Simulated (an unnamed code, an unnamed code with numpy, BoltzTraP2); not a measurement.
# Strain and the band edges of Rb3TeF (invented, antiperovskite type), part 2 of 2

Wanted: volume and shear deformation potentials of Rb3TeF (invented, antiperovskite type), with elastic constants from the same runs. The cell was relaxed beforehand at this level; its volume lies 24.2 % under that of the starting entry.

unnamed code; DFT PBEsol, scalar-relativistic, plane waves, PAW.

So far. Step 6 (Strained cell: along z, +0.5 %): At this level the gap is 1.78 eV on the k-mesh of the self-consistent run, which can miss the band edges. Step 7 (Strained cell: along z, -0.5 %): The run ends at a pressure of 0.04 GPa.

### 8. Strained cell: shear along [111], +0.5 %

A shear along [111] gives the trigonal potential and C44.

The cell differs from the one that the last finished run ended in (c 6.769 → 6.803 Å, α 90.0 → 89.4°, β 90.0 → 89.4°, γ 90.0 → 89.4°).

Input file input.yaml:

```yaml
crystal:
  lattice:
    - [6.8025882654, 0.0340129413, 0.0340129413]
    - [0.0340129413, 6.8025882654, 0.0340129413]
    - [0.0340129413, 0.0340129413, 6.8025882654]
  atoms:
    - { symbol: F, position: [0.0, 0.0, 0.0] }
    - { symbol: Te, position: [0.5, 0.5, 0.5] }
    - { symbol: Rb, position: [0.5, 0.5, 0.0] }
    - { symbol: Rb, position: [0.5, 0.0, 0.5] }
    - { symbol: Rb, position: [0.0, 0.5, 0.5] }
kpoints:
  mp_grid: { grid: [4, 4, 4] }
hamiltonian:
  xc: pbesol
scf:
  occupations: { method: gaussian, width: 0.01 }
  n_extra_bands: 9
output:
  forces: true
  stress: true
  eigenvalues: true
  eigenstates: { kpoints: [[0.0, 0.0, 0.0], [0.0, 0.0, 0.0]] }
  write_potential: true
  volumetric_format: npy
```

Launch:

```bash
> dft run input.yaml --threads 4 --pin off --max-ram 9216MiB --backend cpu --events-out ev --progress --plain --runs-dir out
```

Numbers of over 12 decimals in the logs are rounded to 6 here.

Log:

```text
[...]
Crystal: 5 atoms, lattice volume = 314.768 Å³
Basis set: ecut = 420 eV, 6133 PW (Γ), exchange–correlation on 96×96×96 points (8 copies of the dense FFT grid, shifted against one another)
Bands: 34, of which v1, the nominal top of the filled ones, is band 25 counted from 1 (24 counted from 0)
Symmetry: 12 space group operations
[...]
k-points: 13 of 64
[...]
k-point 0: bands = [... 21 lower, 0.4688, 0.5893, 0.5963, 0.5963, 2.3780, 4.4244, 4.4244, 4.5880, ... 5 higher]
  k-point 1: bands = [... 21 lower, 0.4701, 0.4940, 0.5530, 0.5563, 2.7229, 4.3056, 4.6759, 4.7027, ... 5 higher]
  k-point 2: bands = [... 21 lower, 0.4799, 0.4824, 0.5082, 0.5086, 3.2939, 3.7372, 4.7565, 4.8674, ... 5 higher]
  k-point 12: bands = [... 21 lower, -0.3271, 0.4956, 0.4956, 0.4956, 4.7195, 4.7501, 4.8077, 4.8077, ... 5 higher]
[key lines of the parts left out:]
SCF converged after 7 iterations
Free energy (F): -17355.681847 eV
Fermi energy:    1.487180 eV
P = ⅓ Tr σ = -0.0039 GPa (-0.039 kbar)
```

The job ended after 1.4 s (4 threads of AMD EPYC 9R45, shared host; peak memory 0.71 GiB).

From the run's Fermi level; bands 1 to 25 are filled. Levels at the listed points:

```tsv
k1	k2	k3	band 23 (eV)	band 24 (eV)	band 25 (eV)	band 26 (eV)	band 27 (eV)	band 28 (eV)
0	0	0	-0.8979	-0.8909	-0.8909	0.8909	2.937	2.937
0	0	0	-0.8979	-0.8909	-0.8909	0.8909	2.937	2.937
```

The run ends at a pressure of 0.00 GPa.

### 9. Strained cell: shear along [111], -0.5 %

The opposite sign, so that central differences cancel the even orders.

The cell differs from the one that the last finished run ended in (α 89.4 → 90.6°, β 89.4 → 90.6°, γ 89.4 → 90.6°).

Changes to input.yaml since step 8:

```diff
@@ -2,5 +2,5 @@
   lattice:
-    - [6.8025882654, 0.0340129413, 0.0340129413]
-    - [0.0340129413, 6.8025882654, 0.0340129413]
-    - [0.0340129413, 0.0340129413, 6.8025882654]
+    - [6.8025882654, -0.0340129413, -0.0340129413]
+    - [-0.0340129413, 6.8025882654, -0.0340129413]
+    - [-0.0340129413, -0.0340129413, 6.8025882654]
   atoms:
```

Log:

```text
[...]
Crystal: 5 atoms, lattice volume = 314.767 Å³
Basis set: ecut = 420 eV, 6139 PW (Γ), exchange–correlation on 96×96×96 points (8 copies of the dense FFT grid, shifted against one another)
Bands: 34, of which v1, the nominal top of the filled ones, is band 25 counted from 1 (24 counted from 0)
Symmetry: 12 space group operations
[...]
k-points: 13 of 64
[...]
k-point 0: bands = [... 21 lower, 0.4675, 0.5914, 0.5914, 0.5990, 2.3781, 4.4244, 4.4244, 4.6004, ... 5 higher]
  k-point 1: bands = [... 21 lower, 0.4702, 0.4939, 0.5528, 0.5566, 2.7229, 4.3056, 4.6772, 4.7027, ... 5 higher]
  k-point 2: bands = [... 21 lower, 0.4798, 0.4825, 0.5082, 0.5085, 3.2939, 3.7373, 4.7568, 4.8649, ... 5 higher]
  k-point 12: bands = [... 21 lower, -0.3184, 0.4956, 0.4956, 0.4957, 4.7197, 4.7689, 4.7689, 4.8277, ... 5 higher]
[key lines of the parts left out:]
SCF converged after 7 iterations
Free energy (F): -17355.681797 eV
Fermi energy:    1.488524 eV
P = ⅓ Tr σ = -0.0040 GPa (-0.040 kbar)
```

Wall time 1.4 s (4 threads); peak memory 0.71 GiB; 4.7 s of CPU time.

From the run's Fermi level; bands 1 to 25 are filled. Levels at the listed points:

```tsv
k1	k2	k3	band 23 (eV)	band 24 (eV)	band 25 (eV)	band 26 (eV)	band 27 (eV)	band 28 (eV)
0	0	0	-0.8971	-0.8971	-0.8895	0.8895	2.936	2.936
0	0	0	-0.8971	-0.8971	-0.8895	0.8895	2.936	2.936
```

The run ends at a pressure of 0.00 GPa.

### 10. Deformation potentials

Levels of different cells share no zero. Differences between bands need none; single edges are taken against the potential at the nuclei and a deep semicore band.

This step: DFT PBEsol, scalar-relativistic, plane waves, PAW (unnamed code with numpy post-processing).

Numbers from this step:

| Quantity | Value |
| --- | --- |
| bulk modulus | 8 GPa |
| conduction volume potential | 0.028 eV, from the deepest semicore band |
| valence volume potential | 0.387 eV, from the deepest semicore band |
| C11 | 22.9 GPa |
| C12 | 0.5 GPa |
| C44 | 1.3 GPa |
| shear deformation potential b | -0.747 eV (Bir-Pikus, valence band at Γ) |
| shear deformation potential d | -0.28 eV (Bir-Pikus, valence band at Γ) |
| effective acoustic potentials | 0.03, 1.36 eV, electrons and holes, as the scattering model takes them: the volume part, with a shear part where a uniaxial potential or b and d were obtained; below cubic symmetry the r.m.s. over the strain directions that were run, each counted once |
| volume deformation potential of the gap | -0.359 eV, dE_gap/dlnV |
| pressure coefficient of the gap | 45 meV/GPa |

Central differences at +-0.005; hydro per unit volume strain; trig: xy = yz = xz; mean over a degenerate set; potential at the nuclei: smooth potential under a Gaussian of 0.2 Å, mean over atoms; neither reference gives absolute potentials. Deformation, by row:

```tsv
strain	band	point	kx (Å⁻¹)	ky (Å⁻¹)	kz (Å⁻¹)	dE/d(strain), from the electrostatic potential at the nuclei (eV)	the same from the deepest semicore band (eV)	lowest branch less the mean (eV)	highest branch less the mean (eV)
hydro	conduction	Γ	0	0	0	0.549	0.028	-	-
hydro	valence	Γ	0	0	0	0.908	0.387	0	0
zz	conduction	Γ	0	0	0	0.541	0.035	-	-
zz	valence	Γ	0	0	0	0.895	0.389	-1.493	0.747
trig	conduction	Γ	0	0	0	-0.007	0.006	-	-
trig	valence	Γ	0	0	0	-0.006	0.007	-0.969	0.485
```

One per cent more volume, by uniform scaling, moves the gap of 1.78 eV by -4 meV.

### 11. Outcome

| Item | Value |
| --- | --- |
| bulk modulus | 8 GPa |
| conduction volume potential | 0.028 eV, from the deepest semicore band |
| valence volume potential | 0.387 eV, from the deepest semicore band |
| C11 | 22.9 GPa |
| C12 | 0.5 GPa |
| C44 | 1.3 GPa |
| shear deformation potential b | -0.747 eV (Bir-Pikus, valence band at Γ) |
| shear deformation potential d | -0.28 eV (Bir-Pikus, valence band at Γ) |
| effective acoustic potentials | 0.03, 1.36 eV, electrons and holes, as the scattering model takes them: the volume part, with a shear part where a uniaxial potential or b and d were obtained; below cubic symmetry the r.m.s. over the strain directions that were run, each counted once |
| volume deformation potential of the gap | -0.359 eV, dE_gap/dlnV |
| pressure coefficient of the gap | 45 meV/GPa |

The gap changes by -0.36 eV per unit of uniform volume strain, and by 45 meV per GPa of hydrostatic pressure. Uniform shrinking of the cell opens the gap. Differences between bands need no reference. Shifts of a single edge depend on the reference, and neither one used here is absolute. Spin–orbit coupling is left out, which can shift and split bands of the heavier elements. The structure was built on a prototype and is not known to exist; its stability against other structures was not tested. A zone-centre mode is imaginary: this structure is unstable and would distort. Heavy hole masses rest on level differences of a few meV, which the changing plane-wave count disturbs at this cutoff; they can be off by a quarter.

[Launcher and loader lines and one remark on files are left out of these logs.]

[Logs are printed without paths, hosts, clocks, repeated set-up lines and the standing remarks that a program may print on its own settings, such as how far it seeks lower states.]

[Hosts, paths, dates, database ids (printed as entryN), source tags and the programs' standing remarks are cut or masked in the printed files.]
